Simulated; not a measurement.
# GeS2 monolayer (2H): modes against uniaxial strain along a, the zigzag direction, with the width clamped, part 2 of 3

Aim: how do the optical modes of GeS2 monolayer (2H) shift and split under this strain?

DFT PBE, scalar-relativistic, plane waves, PAW; PAW set soft_1.

So far: Set-up; Relaxation.

## 3. Tight relaxation

Phonons need small forces and stress, so the relaxation is finished with tight tolerances on 15×15×1 k points.

The input, input.yaml:

```yaml
crystal:
  lattice:
    - [3.3843656698, 0.0, 0.0]
    - [-1.6921828349, 2.9309466457, 0.0]
    - [0.0, 0.0, 30.0]
  atoms:
    - { symbol: Ge, position: [0.3333333333, 0.6666666667, 0.3333333333] }
    - { symbol: S, position: [0.6666666667, 0.3333333333, 0.3844870163] }
    - { symbol: S, position: [0.6666666667, 0.3333333333, 0.2821796503] }
  periodic: [true, true, false]
kpoints:
  mp_grid: { grid: [15, 15, 1] }
hamiltonian:
  xc: pbe
  pseudopotentials: { kind: paw, paw: { folder: soft_1 } }
scf:
  occupations: { method: methfessel_paxton, width: 0.2 }
output:
  forces: true
  stress: true
  eigenvalues: true
  write_density: true
  write_potential: true
  elf: true
  volumetric_format: npy
relax:
  adjacent_minimum: "off"
  f_tol: 0.001
  max_steps: 60
  cell: { stress_2d_tol: 0.002 }
```

Command:

```sh
dft run input.yaml --threads 4 --pin off --max-ram 16384MiB --backend cpu --events-out ev --progress --plain --runs-dir out
```

Numbers of over 12 decimals in the logs are rounded to 6 here.

Output:

```text
[...]
Crystal: 3 atoms, lattice volume = 297.582 Å³
Basis set: ecut = 420 eV, 5825 PW (Γ), exchange–correlation on 48×48×432 points (8 copies of the dense FFT grid, shifted against one another)
Bands: 17, of which v1, the nominal top of the filled ones, is band 13 counted from 1 (12 counted from 0)
Symmetry: 12 space group operations
[...]
° read free of the cell's end (the report's vacuum.weakly_bound_levels)
--- Relaxed structure (4 steps of the walk, 3 accepted, 1 SCFs on fresh bases) ---
[...]
cell:  # Å, volume = 297.5284 Å³
    - [3.384062, 0, 0]
    - [-1.692031, 2.930683, 0]
    - [0, 0, 30.0]
  atoms:
    - { symbol: Ge, position: [0.333333, 0.666667, 0.333333] }
    - { symbol: S, position: [0.666667, 0.333333, 0.384489] }
    - { symbol: S, position: [0.666667, 0.333333, 0.282177] }
[key lines of the parts left out:]
SCF converged after 11 iterations
Free energy (F): -6098.627670 eV
Fermi energy:    -5.981818 eV
P = ½ c Tr σ = -0.0003 N/m
```

It took 23 s on 4 threads of Arm Neoverse V1, shared host; peak memory 0.61 GiB.

Little changed from the start: no atom moved by 0.005 Å and no cell edge by 0.1 %.

Valence density in the ac plane at fractional y = 0.333, with atoms of S within 0.2 Å of it. It is the smooth field of the valence electrons, not physical close to the nuclei.

Values in units of 1e-1 e/Å³, 24 rows by 14 columns, each cell a mean:
```
0.0 0.0 0.0 0.0 0.0 0.0 0.0 0.0 0.0 0.0 0.0 0.0 0.0 0.0
0.0 0.0 0.0 0.0 0.0 0.0 0.0 0.0 0.0 0.0 0.0 0.0 0.0 0.0
0.0 0.0 0.0 0.0 0.0 0.0 0.0 0.0 0.0 0.0 0.0 0.0 0.0 0.0
0.0 0.0 0.0 0.0 0.0 0.0 0.0 0.0 0.0 0.0 0.0 0.0 0.0 0.0
0.0 0.0 0.0 0.0 0.0 0.0 0.0 0.0 0.0 0.0 0.0 0.0 0.0 0.0
0.0 0.0 0.0 0.0 0.0 0.0 0.0 0.0 0.0 0.0 0.0 0.0 0.0 0.0
0.0 0.0 0.0 0.0 0.0 0.0 0.0 0.0 0.0 0.0 0.0 0.0 0.0 0.0
0.0 0.0 0.0 0.0 0.0 0.0 0.0 0.0 0.0 0.0 0.0 0.0 0.0 0.0
0.0 0.0 0.0 0.0 0.0 0.0 0.0 0.0 0.0 0.0 0.0 0.0 0.0 0.0
0.0 0.0 0.0 0.0 0.0 0.0 0.0 0.0 0.0 0.0 0.0 0.0 0.0 0.0
0.0 0.0 0.0 0.0 0.0 0.0 0.0 0.0 0.0 0.0 0.0 0.0 0.0 0.0
0.0 0.0 0.0 0.0 0.0 0.0 0.0 0.0 0.0 0.0 0.0 0.0 0.0 0.0
0.0 0.0 0.0 0.0 0.0 0.0 0.0 0.0 0.0 0.0 0.0 0.0 0.0 0.0
0.3 0.2 0.1 0.1 0.2 0.4 0.7 1.1 1.5 1.8 1.7 1.3 0.9 0.6
2.4 1.3 0.9 1.0 1.7 3.7 6.7 9.3 9.1 7.3 8.1 9.5 8.3 5.1
2.8 2.5 2.5 2.5 2.7 3.1 4.0 5.0 5.6 5.7 5.7 5.3 4.5 3.5
2.9 2.4 2.2 2.2 2.6 3.5 5.0 6.4 6.9 6.5 6.7 6.7 5.7 4.2
2.0 1.0 0.7 0.8 1.4 3.1 5.8 8.1 8.3 7.1 7.6 8.5 7.1 4.4
0.2 0.1 0.1 0.1 0.1 0.2 0.4 0.6 0.8 0.9 0.8 0.7 0.5 0.3
0.0 0.0 0.0 0.0 0.0 0.0 0.0 0.0 0.0 0.0 0.0 0.0 0.0 0.0
0.0 0.0 0.0 0.0 0.0 0.0 0.0 0.0 0.0 0.0 0.0 0.0 0.0 0.0
0.0 0.0 0.0 0.0 0.0 0.0 0.0 0.0 0.0 0.0 0.0 0.0 0.0 0.0
0.0 0.0 0.0 0.0 0.0 0.0 0.0 0.0 0.0 0.0 0.0 0.0 0.0 0.0
0.0 0.0 0.0 0.0 0.0 0.0 0.0 0.0 0.0 0.0 0.0 0.0 0.0 0.0
```
Columns run along a (3.4 Å), rows up along c (30.0 Å). Atoms in or near the plane, at fractional coordinates: S at (0.67, 0.38), S at (0.67, 0.28).

Electrostatic potential energy in the ac plane at fractional y = 0.333, with atoms of S within 0.2 Å of it. With pseudopotentials it is smooth inside the atoms' cores, unlike the true potential.

Ten even steps from '_' (-32 eV) to '@' (0 eV), each cell a mean:
```
@@@@@@@@@@@@@@@@@@@@@@@@@@@@@@@@@@
@@@@@@@@@@@@@@@@@@@@@@@@@@@@@@@@@@
@@@@@@@@@@@@@@@@@@@@@@@@@@@@@@@@@@
@@@@@@@@@@@@@@@@@@@@@@@@@@@@@@@@@@
@@@@@@@@@@@@@@@@@@@@@@@@@@@@@@@@@@
@@@@@@@@@@@@@@@@@@@@@@@@@@@@@@@@@@
@@@@@@@@@@@@@@@@@@@@@@@@@@@@@@@@@@
@@@@@@@@@@@@@@@@@@@@@@@@@@@@@@@@@@
@@@@@@@@@@@@@@@@@@@@@@@@@@@@@@@@@@
@@@@@@@@@@@@@@@@@@@@@@@@@@@@@@@@@@
@@@@@@@@@@@@@@@@@@@@@@@@@@@@@@@@@@
@@@@@@@@@@@@@@@@@@@@@@@@@@@@@@@@@@
@@@@@@@@@@@@@@@@@@@@@@@@@@@@@@@@@@
@@@@@@@@@@@@@@@@@@@@@@@@@@@@@@@@@@
%%@@@@@@@@%%%%++::____________--**
####******######**++++====++**####
################++==--------==**##
%%@@@@@@@@@@%%**--::........::==##
@@@@@@@@@@@@@@@@@@@@@@@@@@@@@@@@@@
@@@@@@@@@@@@@@@@@@@@@@@@@@@@@@@@@@
@@@@@@@@@@@@@@@@@@@@@@@@@@@@@@@@@@
@@@@@@@@@@@@@@@@@@@@@@@@@@@@@@@@@@
@@@@@@@@@@@@@@@@@@@@@@@@@@@@@@@@@@
@@@@@@@@@@@@@@@@@@@@@@@@@@@@@@@@@@
```
Columns run along a (3.4 Å; values clipped at the 3rd and 97th percentile), rows up along c (30.0 Å). Atoms in or near the plane, at fractional coordinates: S at (0.67, 0.38), S at (0.67, 0.28).

ELF in the ac plane at fractional y = 0.333, with atoms of S within 0.2 Å of it. It is the smooth field of the valence electrons, not physical close to the nuclei.

Ten even steps from '_' (0.00) to '@' (0.85), each cell a mean:
```
__________________________________
__________________________________
__________________________________
__________________________________
__________________________________
__________________________________
__________________________________
__________________________________
__________________________________
__________________________________
__________________________________
__________________________________
____________________........______
::..______..--++##%%%%@@%%%%%%##++
##==..__..++%%@@@@%%++====**@@@@@@
++==------==++******++++++++******
++==------++**######++++++**######
##--..__..==%%@@@@%%**++**##@@@@@@
::________..::==**##########**++==
__________________________________
__________________________________
__________________________________
__________________________________
__________________________________
```
Columns run along a (3.4 Å), rows up along c (30.0 Å). Atoms in or near the plane, at fractional coordinates: S at (0.67, 0.38), S at (0.67, 0.28).

The largest force component left is 0.42 meV/Å, within the tolerances set.

## 4. Zone-centre response at rest

The force constants come from the linear response of the density to a displacement.

The modes at rest are the reference of the series.

input.yaml, the sections that differ from step 3:

```yaml
crystal:
  lattice:
    - [3.3840616871, 0.0, 0.0]
    - [-1.6920308435, 2.930683389, 0.0]
    - [0.0, 0.0, 30.0]
  atoms:
    - { symbol: Ge, position: [0.3333333333, 0.6666666667, 0.3333333333] }
    - { symbol: S, position: [0.6666666667, 0.3333333333, 0.3844891739] }
    - { symbol: S, position: [0.6666666667, 0.3333333333, 0.2821774928] }
  periodic: [true, true, false]
output:
  eigenvalues: true
phonons:
  method: dfpt
# kpoints, hamiltonian, scf: as in step 3
# relax: removed
```

Output:

```text
[...]
Crystal: 3 atoms, lattice volume = 297.528 Å³
Basis set: ecut = 420 eV, 5825 PW (Γ), exchange–correlation on 48×48×432 points (8 copies of the dense FFT grid, shifted against one another)
Bands: 17, of which v1, the nominal top of the filled ones, is band 13 counted from 1 (12 counted from 0)
Symmetry: 12 space group operations
k-points: 64 of 225 (irreducible under 2 space group operations, time reversal used)
[...]
SCF iter   1: F=—  HF=-6099.025351 eV  |F-HF|=—  |Δ(HF+E_count)|=         —  Δρ=2.08e-2  dr2=1.55e0  ethr=3.10e-3  ⟨swp⟩=12.9  Hψ=9809  notcnv=0
[...]
SCF iter  11: F=-6098.627670 eV  HF=-6098.627670 eV  |F-HF|=6.28e-11  |Δ(HF+E_count)|=  5.30e-10  S|Δr|=    0.00e0  Δρ=1.34e-8  dr2=6.17e-13  ethr=1.00e-12  ⟨swp⟩=14.1  Hψ=9544  notcnv=0
SCF 1 converged in 11 iterations: F = -6098.627670 eV  dr2 = 6.17e-13
[...]
DFPT response loops at Γ: preconditioner auto → none (partly filled bands, converged f_vac=0.766); β = 0.50; Broyden in place of MSR1
SCF converged after 11 iterations
[...]
Free energy (F): -6098.627670 eV
[...]
Internal energy: -6098.627011 eV  (E = F + TS)
E sigma→0 (E₀):  -6098.627505 eV
Entropy (-TS):   -0.000658 eV (-0.219 meV/atom)
Fermi energy:    -5.981818 eV
Step filling:    the computed levels leave a gap of 0.0000 eV = 0.0 smearing widths at the electron count; against every level under it full and every level over it empty, smearing changes F+E_penalty+E_count by -0.025 meV and its σ→0 estimate by +0.140 meV
[...]
--- Band table (eV; the first three rows and the last of 64) ---
  k-point 0: bands = [... 9 lower, -6.9803, -6.9803, -5.8629, -5.8629, -5.0433, -1.7087, -1.7087, -1.1767]
  k-point 1: bands = [... 9 lower, -7.5364, -7.0921, -6.1748, -5.9148, -4.6853, -1.8769 (-1.8769°), -1.5770, -0.9449]
  k-point 2: bands = [... 9 lower, -8.0037, -7.3782, -6.8678, -6.0554, -4.3309, -2.1500, -1.2619, -0.5116]
  k-point 63: bands = [... 9 lower, -10.2210, -9.9941, -7.9107, -6.6388, -4.9623, -2.6681, -0.5275, -0.1831]
  ° read free of the cell's end (the report's vacuum.weakly_bound_levels)
--- Phonons (Γ-DFPT): 4 representative perturbations + reference, on 64 of 225 k-points (Σ response iterations 14) ---
  k mesh reduced under 2 symmetry operations, with k and −k counted as one. Each operation leaves every solved perturbation unchanged. A smaller set is not used because it would not reduce the number of displacements times k-points to solve
  ASR residual: 1.057e-5 → 0.000e0 eV/Å²; symmetrization residual: 1.947e-5 eV/Å²
  ASR residual per site (eV/Å²): 1.06e-5 4.40e-6 4.40e-6
  Γ frequencies (cm⁻¹): -194.42 -194.42 0.00 0.00 0.00 176.56 176.56 334.39 360.72
  non-analytic LO–TO correction: not included (Born effective charges unavailable; polar crystals: no LO–TO splitting at Γ)
```

The job ended after 42 s (4 threads; peak memory 1.4 GiB).

Numbers from this step:

```yaml
sum_rule_residual_before_enforcement: 1.06e-5 eV/Å²
point_group: -6m2
highest_optical_mode_at_the_zone_centre_no_lo_to_term: 360.7 cm⁻¹
lowest_optical_zone_centre_mode: -194.4 cm⁻¹
```

Patterns of degenerate modes are one choice out of their space. Modes at Γ, with each element's share of the kinetic energy (negative means imaginary):

| mode | frequency (cm⁻¹) | symmetry | Ge % | S % |
| --- | --- | --- | --- | --- |
| 1 | -194.4 | E'' | 0 | 100 |
| 2 | -194.4 | E'' | 0 | 100 |
| 3 | 0.0 | acoustic | 53 | 47 |
| 4 | 0.0 | acoustic | 53 | 47 |
| 5 | 0.0 | acoustic | 53 | 47 |
| 6 | 176.6 | E' | 47 | 53 |
| 7 | 176.6 | E' | 47 | 53 |
| 8 | 334.4 | A2'' | 47 | 53 |
| 9 | 360.7 | A1' | 0 | 100 |

Displacements in mode 1 (-194.4 cm⁻¹), the largest set to 1:
```
Ge1  0.00  0.00  0.00
S2   1.00  0.29  0.00
S3  -1.00 -0.29  0.00
```

Displacements in mode 8 (334.4 cm⁻¹), the largest set to 1:
```
Ge1  0.00  0.00  0.88
S2   0.00  0.00 -1.00
S3   0.00  0.00 -1.00
```

Before it was imposed, the acoustic sum rule was missed by 1.1e-5 eV/Å². Small misses are needed for a sound result but don't prove that mesh and cutoff are converged. The lowest optical mode is imaginary, 194.4i cm⁻¹, so the energy falls along it.

## 5. A member of the series: uniaxial strain of +5 % along a, the zigzag direction, with the width clamped

The cell takes a uniaxial strain of +5 % along a, the zigzag direction, with the width clamped. The cell is held, and the atoms relax in it.

input.yaml, the sections that differ from step 4:

```yaml
crystal:
  lattice:
    - [3.5532647716, 0.0, 0.0]
    - [-1.7766323858, 2.930683389, 0.0]
    - [0.0, 0.0, 30.0]
  atoms:
    - { symbol: Ge, position: [0.3343976697, 0.6687953393, 0.3333333333] }
    - { symbol: S, position: [0.6661344985, 0.332268997, 0.3844821321] }
    - { symbol: S, position: [0.6661344985, 0.332268997, 0.2821845346] }
  periodic: [true, true, false]
output:
  forces: true
  stress: true
  eigenvalues: true
relax:
  adjacent_minimum: "off"
  f_tol: 0.001
  max_steps: 60
# kpoints, hamiltonian, scf: as in step 4
# phonons: removed
```

Output:

```text
[...]
--- Relaxed structure (5 steps of the walk, 5 accepted, 0 SCFs on fresh bases) ---
  F+E_penalty+E_count = -6098.56273697 eV   max|allowed force component| = 1.377e-4 eV/Å
  cell:  # Å, volume = 312.4048 Å³
    - [3.5532647716, 0.0, 0.0]
    - [-1.7766323858, 2.930683389, 0.0]
    - [0.0, 0.0, 30.0]
  atoms:
    - { symbol: Ge, position: [0.334876, 0.669752, 0.333333] }
    - { symbol: S, position: [0.665895, 0.331791, 0.384497] }
    - { symbol: S, position: [0.665895, 0.331791, 0.282169] }
[key lines of the parts left out:]
SCF converged after 3 iterations
Free energy (F): -6098.562737 eV
Fermi energy:    -6.197808 eV
P = ½ c Tr σ = -2.7190 N/m
```

Elapsed: 48 s, on 4 threads; peak memory 0.77 GiB; 3.1 min of CPU time.

Hardly anything moved in the relaxation; the energy changed by under 0.2 meV an atom.

Numbers from this step:

```yaml
area_per_atom: 3.471 Å²
```

The largest force component left is 0.14 meV/Å.

## 6. Modes of this member: uniaxial strain of +5 % along a, the zigzag direction, with the width clamped

The zone-centre modes follow for uniaxial strain of +5 % along a, the zigzag direction, with the width clamped.

input.yaml, the sections that differ from step 5:

```yaml
crystal:
  lattice:
    - [3.5532647716, 0.0, 0.0]
    - [-1.7766323858, 2.930683389, 0.0]
    - [0.0, 0.0, 30.0]
  atoms:
    - { symbol: Ge, position: [0.3348759106, 0.6697518212, 0.3333333333] }
    - { symbol: S, position: [0.665895378, 0.331790756, 0.3844972941] }
    - { symbol: S, position: [0.665895378, 0.331790756, 0.2821693725] }
  periodic: [true, true, false]
output:
  eigenvalues: true
phonons:
  method: dfpt
# kpoints, hamiltonian, scf: as in step 5
# relax: removed
```

Output:

```text
zone centre: on kpoints.mp_grid the ground state, and the responses unless they are solved on pairs of k-points, stand on 64 of the mesh's 225 k-points, reduced under 2 symmetry operations, with k and −k counted as one. Each operation leaves every solved displacement unchanged or reverses it
[...]
Crystal: 3 atoms, lattice volume = 312.405 Å³
Basis set: ecut = 420 eV, 6089 PW (Γ), exchange–correlation on 48×48×432 points (8 copies of the dense FFT grid, shifted against one another)
Bands: 17, of which v1, the nominal top of the filled ones, is band 13 counted from 1 (12 counted from 0)
Symmetry: 4 space group operations
k-points: 64 of 225 (irreducible under 2 space group operations, time reversal used)
[...]
SCF iter   1: F=—  HF=-6098.976966 eV  |F-HF|=—  |Δ(HF+E_count)|=         —  Δρ=2.01e-2  dr2=1.63e0  ethr=3.10e-3  ⟨swp⟩=12.8  Hψ=9542  notcnv=0
[...]
SCF iter  12: F=-6098.562737 eV  HF=-6098.562737 eV  |F-HF|=2.55e-11  |Δ(HF+E_count)|=  6.80e-10  S|Δr|=    0.00e0  Δρ=1.16e-8  dr2=3.75e-13  ethr=1.00e-12  ⟨swp⟩=14.3  Hψ=9165  notcnv=0
SCF 1 converged in 12 iterations: F = -6098.562737 eV  dr2 = 3.75e-13
[...]
SCF converged after 12 iterations
[...]
Free energy (F): -6098.562737 eV
[...]
Internal energy: -6098.568676 eV  (E = F + TS)
E sigma→0 (E₀):  -6098.564222 eV
Entropy (-TS):   0.005939 eV (1.980 meV/atom)
Fermi energy:    -6.197804 eV
[...]
--- Band table (eV; the first three rows and the last of 64) ---
  k-point 0: bands = [... 9 lower, -7.3049, -7.1387, -6.1947, -6.0077, -5.5676, -2.3554, -1.7126, -1.6548]
  k-point 1: bands = [... 9 lower, -7.6596, -7.4260, -6.2946, -6.2495, -5.2195, -2.2127, -1.9082, -1.4198]
  k-point 2: bands = [... 9 lower, -7.8846, -7.7323, -6.9084, -6.3976, -4.8826, -2.2215, -1.8732, -0.9797]
  k-point 63: bands = [... 9 lower, -9.9961, -9.9163, -7.9669, -6.6431, -5.0619, -2.7205, -0.5804, -0.2620]
[...]
ASR residual: 1.280e-5 → 0.000e0 eV/Å²; symmetrization residual: 6.123e-6 eV/Å²
  ASR residual per site (eV/Å²): 1.28e-5 3.98e-6 3.98e-6
  Γ frequencies (cm⁻¹): -215.77 -201.49 0.00 0.00 0.00 137.62 172.90 313.61 361.22
[...]
```

Run time: 74 s. Hardware: 4 threads; peak memory 1.5 GiB.

Numbers from this step:

```yaml
sum_rule_residual_before_enforcement: 1.28e-5 eV/Å²
point_group: mm2
highest_optical_mode_at_the_zone_centre_no_lo_to_term: 361.2 cm⁻¹
lowest_optical_zone_centre_mode: -215.8 cm⁻¹
```

Patterns of degenerate modes are one choice out of their space. Modes at Γ, with each element's share of the kinetic energy (negative means imaginary):

| mode | frequency (cm⁻¹) | symmetry | Ge % | S % |
| --- | --- | --- | --- | --- |
| 1 | -215.8 | A2 | 0 | 100 |
| 2 | -201.5 | B1 | 0 | 100 |
| 3 | 0.0 | acoustic | 53 | 47 |
| 4 | 0.0 | acoustic | 53 | 47 |
| 5 | 0.0 | acoustic | 53 | 47 |
| 6 | 137.6 | B2 | 47 | 53 |
| 7 | 172.9 | A1 | 47 | 53 |
| 8 | 313.6 | B1 | 47 | 53 |
| 9 | 361.2 | A1 | 0 | 100 |

Displacements in mode 1 (-215.8 cm⁻¹), the largest set to 1:
```
Ge1  0.00  0.00  0.00
S2   1.00  0.00  0.00
S3  -1.00  0.00  0.00
```

Displacements in mode 9 (361.2 cm⁻¹), the largest set to 1:
```
Ge1  0.00 -0.03  0.00
S2   0.00  0.04  1.00
S3   0.00  0.04 -1.00
```

The lowest optical mode is imaginary, 215.8i cm⁻¹, so the energy falls along it, and the highest lies at 361.2 cm⁻¹.

## 7. Relaxation of a member: uniaxial strain of -3 % along a, the zigzag direction, with the width clamped

The cell takes a uniaxial strain of -3 % along a, the zigzag direction, with the width clamped. The cell is held, and the atoms relax in it.

input.yaml, the sections that differ from step 6:

```yaml
crystal:
  lattice:
    - [3.2825398364, 0.0, 0.0]
    - [-1.6412699182, 2.930683389, 0.0]
    - [0.0, 0.0, 30.0]
  atoms:
    - { symbol: Ge, position: [0.3334755952, 0.6669511904, 0.3333333333] }
    - { symbol: S, position: [0.6665955357, 0.3331910714, 0.3845789112] }
    - { symbol: S, position: [0.6665955357, 0.3331910714, 0.2820877555] }
  periodic: [true, true, false]
output:
  forces: true
  stress: true
  eigenvalues: true
relax:
  adjacent_minimum: "off"
  f_tol: 0.001
  max_steps: 60
# kpoints, hamiltonian, scf: as in step 6
# phonons: removed
```

Output:

```text
[...]
Crystal: 3 atoms, lattice volume = 288.603 Å³
Basis set: ecut = 420 eV, 5709 PW (Γ), exchange–correlation on 48×48×432 points (8 copies of the dense FFT grid, shifted against one another)
Bands: 17, of which v1, the nominal top of the filled ones, is band 13 counted from 1 (12 counted from 0)
Symmetry: 4 space group operations
[...]
--- Relaxed structure (5 steps of the walk, 5 accepted, 0 SCFs on fresh bases) ---
  F+E_penalty+E_count = -6098.60006080 eV   max|allowed force component| = 1.566e-4 eV/Å
  cell:  # Å, volume = 288.6025 Å³
    - [3.2825398364, 0.0, 0.0]
    - [-1.6412699182, 2.930683389, 0.0]
    - [0.0, 0.0, 30.0]
  atoms:
    - { symbol: Ge, position: [0.333770, 0.667540, 0.333333] }
    - { symbol: S, position: [0.666448, 0.332897, 0.384647] }
    - { symbol: S, position: [0.666448, 0.332897, 0.282020] }
[key lines of the parts left out:]
SCF converged after 2 iterations
Free energy (F): -6098.600061 eV
Fermi energy:    -5.868297 eV
P = ½ c Tr σ = 1.9863 N/m
```

Run time: 40 s. Hardware: 4 threads; peak memory 0.74 GiB.

No atom moved by 0.005 Å in the relaxation.

Numbers from this step:

| Property | Result |
| --- | --- |
| area per atom | 3.207 Å² |

The largest force component left is 0.15 meV/Å.

[end of part 2 of 3]

[Logs are printed without paths, hosts, clocks, repeated set-up lines and the standing remarks that a program may print on its own settings, such as how far it seeks lower states.]

[Hosts, paths, dates, database ids (printed as entryN), source tags and the programs' standing remarks are cut or masked in the printed files.]
